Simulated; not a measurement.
# Residual resistivity of an alloy: W(100) with 4 layers of random W-Al, 2x2, part 2 of 2

Aim: the residual resistivity of a random alloy, from W(100) with 4 layers of random W-Al, 2x2 and longer regions.

unnamed code; plane-wave DFT, PBE, PAW files; ballistic transport by layer matching (Landauer), zero bias; PAW set soft_1.

So far. Step 3 (With 8 alloy layers): Over the solved energies the transmission per spin lies between 0.832 and 0.867, out of 5.11 channels of the lead on average (up to 5.66).

### 4. With 12 alloy layers

In 12 layers a share of 0.75 of the sites is given to Al at random. A fresh draw is used; the growth of the resistance with length is what counts.

System of this step: W(100) with 12 layers of random W-Al, 2x2. The cell holds 88 atoms: 52 W and 36 Al. Cell: a = 6.330 Å, b = 6.330 Å, c = 34.813 Å, α = 90.0°, β = 90.0°, γ = 90.0°. It derives from W. Regions: lead, 40 atoms (40 W); scattering region, 48 atoms (36 Al and 12 W). The structure is stacked along c, and the current runs across the ab planes.

File input.yaml:

```yaml
crystal:
  lattice:
    - [6.3296, 0.0, 0.0]
    - [0.0, 6.3296, 0.0]
    - [0.0, 0.0, 34.8128]
  atoms:
    - { symbol: W, position: [0.0, 0.0, 0.0227272727] }
    - { symbol: W, position: [0.0, 0.5, 0.0227272727] }
    - { symbol: W, position: [0.5, 0.0, 0.0227272727] }
    - { symbol: W, position: [0.5, 0.5, 0.0227272727] }
    - { symbol: W, position: [0.25, 0.25, 0.0681818182] }
    - { symbol: W, position: [0.25, 0.75, 0.0681818182] }
    - { symbol: W, position: [0.75, 0.25, 0.0681818182] }
    - { symbol: W, position: [0.75, 0.75, 0.0681818182] }
    - { symbol: W, position: [0.0, 0.0, 0.1136363636] }
    - { symbol: W, position: [0.0, 0.5, 0.1136363636] }
    - { symbol: W, position: [0.5, 0.0, 0.1136363636] }
    - { symbol: W, position: [0.5, 0.5, 0.1136363636] }
    - { symbol: W, position: [0.25, 0.25, 0.1590909091] }
    - { symbol: W, position: [0.25, 0.75, 0.1590909091] }
    - { symbol: W, position: [0.75, 0.25, 0.1590909091] }
    - { symbol: W, position: [0.75, 0.75, 0.1590909091] }
    - { symbol: W, position: [0.0, 0.0, 0.2045454545] }
    - { symbol: W, position: [0.0, 0.5, 0.2045454545] }
    - { symbol: W, position: [0.5, 0.0, 0.2045454545] }
    - { symbol: W, position: [0.5, 0.5, 0.2045454545] }
    - { symbol: Al, position: [0.25, 0.25, 0.25] }
    - { symbol: Al, position: [0.25, 0.75, 0.25] }
    - { symbol: Al, position: [0.75, 0.25, 0.25] }
    - { symbol: Al, position: [0.75, 0.75, 0.25] }
    - { symbol: Al, position: [0.0, 0.0, 0.2954545455] }
    - { symbol: Al, position: [0.0, 0.5, 0.2954545455] }
    - { symbol: W, position: [0.5, 0.0, 0.2954545455] }
    - { symbol: Al, position: [0.5, 0.5, 0.2954545455] }
    - { symbol: Al, position: [0.25, 0.25, 0.3409090909] }
    - { symbol: Al, position: [0.25, 0.75, 0.3409090909] }
    - { symbol: Al, position: [0.75, 0.25, 0.3409090909] }
    - { symbol: Al, position: [0.75, 0.75, 0.3409090909] }
    - { symbol: Al, position: [0.0, 0.0, 0.3863636364] }
    - { symbol: W, position: [0.0, 0.5, 0.3863636364] }
    - { symbol: Al, position: [0.5, 0.0, 0.3863636364] }
    - { symbol: Al, position: [0.5, 0.5, 0.3863636364] }
    - { symbol: Al, position: [0.25, 0.25, 0.4318181818] }
    - { symbol: Al, position: [0.25, 0.75, 0.4318181818] }
    - { symbol: Al, position: [0.75, 0.25, 0.4318181818] }
    - { symbol: Al, position: [0.75, 0.75, 0.4318181818] }
    - { symbol: Al, position: [0.0, 0.0, 0.4772727273] }
    - { symbol: Al, position: [0.0, 0.5, 0.4772727273] }
    - { symbol: Al, position: [0.5, 0.0, 0.4772727273] }
    - { symbol: W, position: [0.5, 0.5, 0.4772727273] }
    - { symbol: W, position: [0.25, 0.25, 0.5227272727] }
    - { symbol: Al, position: [0.25, 0.75, 0.5227272727] }
    - { symbol: W, position: [0.75, 0.25, 0.5227272727] }
    - { symbol: W, position: [0.75, 0.75, 0.5227272727] }
    - { symbol: Al, position: [0.0, 0.0, 0.5681818182] }
    - { symbol: Al, position: [0.0, 0.5, 0.5681818182] }
    - { symbol: Al, position: [0.5, 0.0, 0.5681818182] }
    - { symbol: Al, position: [0.5, 0.5, 0.5681818182] }
    - { symbol: Al, position: [0.25, 0.25, 0.6136363636] }
    - { symbol: Al, position: [0.25, 0.75, 0.6136363636] }
    - { symbol: Al, position: [0.75, 0.25, 0.6136363636] }
    - { symbol: Al, position: [0.75, 0.75, 0.6136363636] }
    - { symbol: W, position: [0.0, 0.0, 0.6590909091] }
    - { symbol: W, position: [0.0, 0.5, 0.6590909091] }
    - { symbol: Al, position: [0.5, 0.0, 0.6590909091] }
    - { symbol: W, position: [0.5, 0.5, 0.6590909091] }
    - { symbol: Al, position: [0.25, 0.25, 0.7045454545] }
    - { symbol: W, position: [0.25, 0.75, 0.7045454545] }
    - { symbol: Al, position: [0.75, 0.25, 0.7045454545] }
    - { symbol: Al, position: [0.75, 0.75, 0.7045454545] }
    - { symbol: W, position: [0.0, 0.0, 0.75] }
    - { symbol: Al, position: [0.0, 0.5, 0.75] }
    - { symbol: W, position: [0.5, 0.0, 0.75] }
    - { symbol: Al, position: [0.5, 0.5, 0.75] }
    - { symbol: W, position: [0.25, 0.25, 0.7954545455] }
    - { symbol: W, position: [0.25, 0.75, 0.7954545455] }
    - { symbol: W, position: [0.75, 0.25, 0.7954545455] }
    - { symbol: W, position: [0.75, 0.75, 0.7954545455] }
    - { symbol: W, position: [0.0, 0.0, 0.8409090909] }
    - { symbol: W, position: [0.0, 0.5, 0.8409090909] }
    - { symbol: W, position: [0.5, 0.0, 0.8409090909] }
    - { symbol: W, position: [0.5, 0.5, 0.8409090909] }
    - { symbol: W, position: [0.25, 0.25, 0.8863636364] }
    - { symbol: W, position: [0.25, 0.75, 0.8863636364] }
    - { symbol: W, position: [0.75, 0.25, 0.8863636364] }
    - { symbol: W, position: [0.75, 0.75, 0.8863636364] }
    - { symbol: W, position: [0.0, 0.0, 0.9318181818] }
    - { symbol: W, position: [0.0, 0.5, 0.9318181818] }
    - { symbol: W, position: [0.5, 0.0, 0.9318181818] }
    - { symbol: W, position: [0.5, 0.5, 0.9318181818] }
    - { symbol: W, position: [0.25, 0.25, 0.9772727273] }
    - { symbol: W, position: [0.25, 0.75, 0.9772727273] }
    - { symbol: W, position: [0.75, 0.25, 0.9772727273] }
    - { symbol: W, position: [0.75, 0.75, 0.9772727273] }
kpoints:
  mp_grid: { grid: [4, 4, 1] }
hamiltonian:
  xc: pbe
  pseudopotentials: { kind: paw, paw: { folder: soft_1 } }
scf:
  occupations: { method: fermi_dirac, width: 0.1 }
output:
  transmission: { leads: [[0, 4]], kmesh: [8, 8], e_range: [-0.05, 0.05], de: 0.05 }
  write_potential: true
  write_density: true
  volumetric_format: npy
```

Run with:

```
$ dft run input.yaml --threads 4 --pin off --max-ram 15360MiB --backend cpu --events-out ev --progress --plain --runs-dir out
```

Numbers of over 12 decimals in the logs are rounded to 6 here.

The log of the run:

```text
[...]
Crystal: 88 atoms, lattice volume = 1394.734 Å³
Basis set: ecut = 420 eV, 27305 PW (Γ)
Bands: 506, of which v1, the nominal top of the filled ones, is band 418 counted from 1 (417 counted from 0)
Symmetry: 1 space group operations
[...]
k-points: 10 of 16 (time reversal used)
[...]
SCF iter   1: F=—  HF=-559429.344627 eV  |F-HF|=—  |Δ(HF+E_count)|=         —  Δρ=5.46e-2  dr2=1.06e2  ethr=3.10e-3  ⟨swp⟩=6.7  Hψ=19735  notcnv=0
[...]
SCF iter  10: F=-559414.394597 eV  HF=-559414.394597 eV  |F-HF|=2.91e-9  |Δ(HF+E_count)|=   7.92e-9  Δρ=1.99e-7  dr2=3.25e-9  ethr=1.20e-11  ⟨swp⟩=2.0  Hψ=8798  notcnv=0
SCF 1 converged in 10 iterations: F = -559414.394597 eV  dr2 = 3.25e-9
[...]
transmission: 170 of 1666 steps passed
transmission: 334 of 1666 steps passed
[...]
transmission: 1666 of 1666 steps passed
SCF converged after 10 iterations
Free energy (F): -559414.394597 eV
[...]
Internal energy: -559412.870306 eV  (E = F + TS)
E sigma→0 (E₀):  -559413.632451 eV
Entropy (-TS):   -1.524291 eV (-17.321 meV/atom)
Fermi energy:    16.518824 eV
[...]
--- Band table (eV; the first three rows and the last of 10) ---
  k-point 0: bands = [... 414 lower, 16.4691, 16.4935, 16.5360, 16.5902, 16.6340, 16.6709, 16.7603, 16.7824, ... 84 higher]
  k-point 1: bands = [... 414 lower, 16.4787, 16.5477, 16.5546, 16.5710, 16.5865, 16.6203, 16.6377, 16.6642, ... 84 higher]
  k-point 2: bands = [... 414 lower, 16.4959, 16.5325, 16.5863, 16.6027, 16.6213, 16.6987, 16.7391, 16.7834, ... 84 higher]
  k-point 9: bands = [... 414 lower, 16.0926, 16.1727, 16.2209, 16.3155, 16.3380, 16.4730, 16.5021, 16.5779, ... 84 higher]
--- Transmission ---
  basis      : 349 plane waves across, 49 finite elements along
  points     : 34, standing for a mesh of 8 x 8
[...]
channels       : 5.031250e0 a spin
[...]
slowest decay  : 0.0399 /Å at (0.5000, 0.5000)
  junction   : crystal 0 to crystal 0, 0.70 to 33.93 Å
    transmission   : 6.158779e-1 a spin
[...]
```

Elapsed: 19 min, on 4 threads of Arm Neoverse V2, shared host; peak memory 11 GiB; 75 min of CPU time.

Numbers from this step:

```
free energy                                   : -559414.3946 eV
energy at zero smearing                       : -559413.6325 eV
Fermi energy                                  : 16.52 eV
transmission per spin nearest the Fermi level : 0.6159
step of the lead's potential                  : 14.6 meV
```

Per spin. Transmission, zone mean against energy, zero at the Fermi level:

| energy (eV) | transmission, zone mean |
| --- | --- |
| -0.0500 | 0.566 |
| 0.0000 | 0.616 |
| 0.0500 | 0.559 |

Over the solved energies the transmission per spin lies between 0.559 and 0.616, out of 5.14 channels of the lead on average (up to 5.66).

### 5. Resistance against length

This step: plane-wave DFT, PBE, PAW files; ballistic transport by layer matching (Landauer), zero bias; residual resistivity from the slope of the area resistance, atoms on the host's lattice; PAW set soft_1.

This step gave:

```yaml
resistivity: 315.2 µΩ cm
intercept: 1.647 fΩ m²
scatter_about_the_fit: 0.3855 fΩ m²
```

Resistance, by row:

| run | length (Å) | T | channels N | RA (fΩ m²) |
| --- | --- | --- | --- | --- |
| n4 | 6.33 | 1.05 | 5.115 | 3.915 |
| n8 | 12.66 | 0.8472 | 5.115 | 5.092 |
| n12 | 18.99 | 0.5802 | 5.135 | 7.905 |

Table of area resistance by length of the alloy:

| length of the alloy (Å) | area resistance (fΩ m²) |
| --- | --- |
| 6.33 | 3.91 |
| 12.66 | 5.09 |
| 18.99 | 7.90 |

The area resistance goes from 3.9 to 7.9 fΩ m² between 6.3 and 19.0 Å, a slope of 315 µΩ cm.

By hand from the end points: (7.905 − 3.915) fΩ m² / (18.99 − 6.33) Å = 315 µΩ cm, since 1 fΩ m² per Å is 1000 µΩ cm.

### 6. What came out

```
resistivity from the slope  : 315 µΩ cm
area resistance over 6.33 Å : 3.91 fΩ m²
area resistance over 12.7 Å : 5.09 fΩ m²
area resistance over 19.0 Å : 7.90 fΩ m²
```

What this shows: The slope gives 315 µΩ cm. The points scatter by 0.39 fΩ m² about the line, with one random draw a length in a 2x2 cell, so the slope is a rough value. Read with a model of isotropic scattering on a spherical Fermi surface and the lead's 0.99×10¹⁵ S/m², this slope means a mean free path near 2.4 Å (a rough figure, since the alloy's own channel count differs); over these lengths the model's slope is within 3 % of its bulk resistivity, though a free path of a few ångströms strains the picture. The atoms sit on the host's lattice, so scattering by size misfit is left out. With 75 % of Al, whose own structure is another, this is a hypothetical phase. Spin-orbit coupling is left out, which matters for W. A lead's potential steps by up to 28 meV from period to period, which the log calls too much, so longer leads could move the result.

[Logs are printed without paths, hosts, clocks, repeated set-up lines and the standing remarks that a program may print on its own settings, such as how far it seeks lower states.]

[Hosts, paths, dates, database ids (printed as entryN), source tags and the programs' standing remarks are cut or masked in the printed files.]
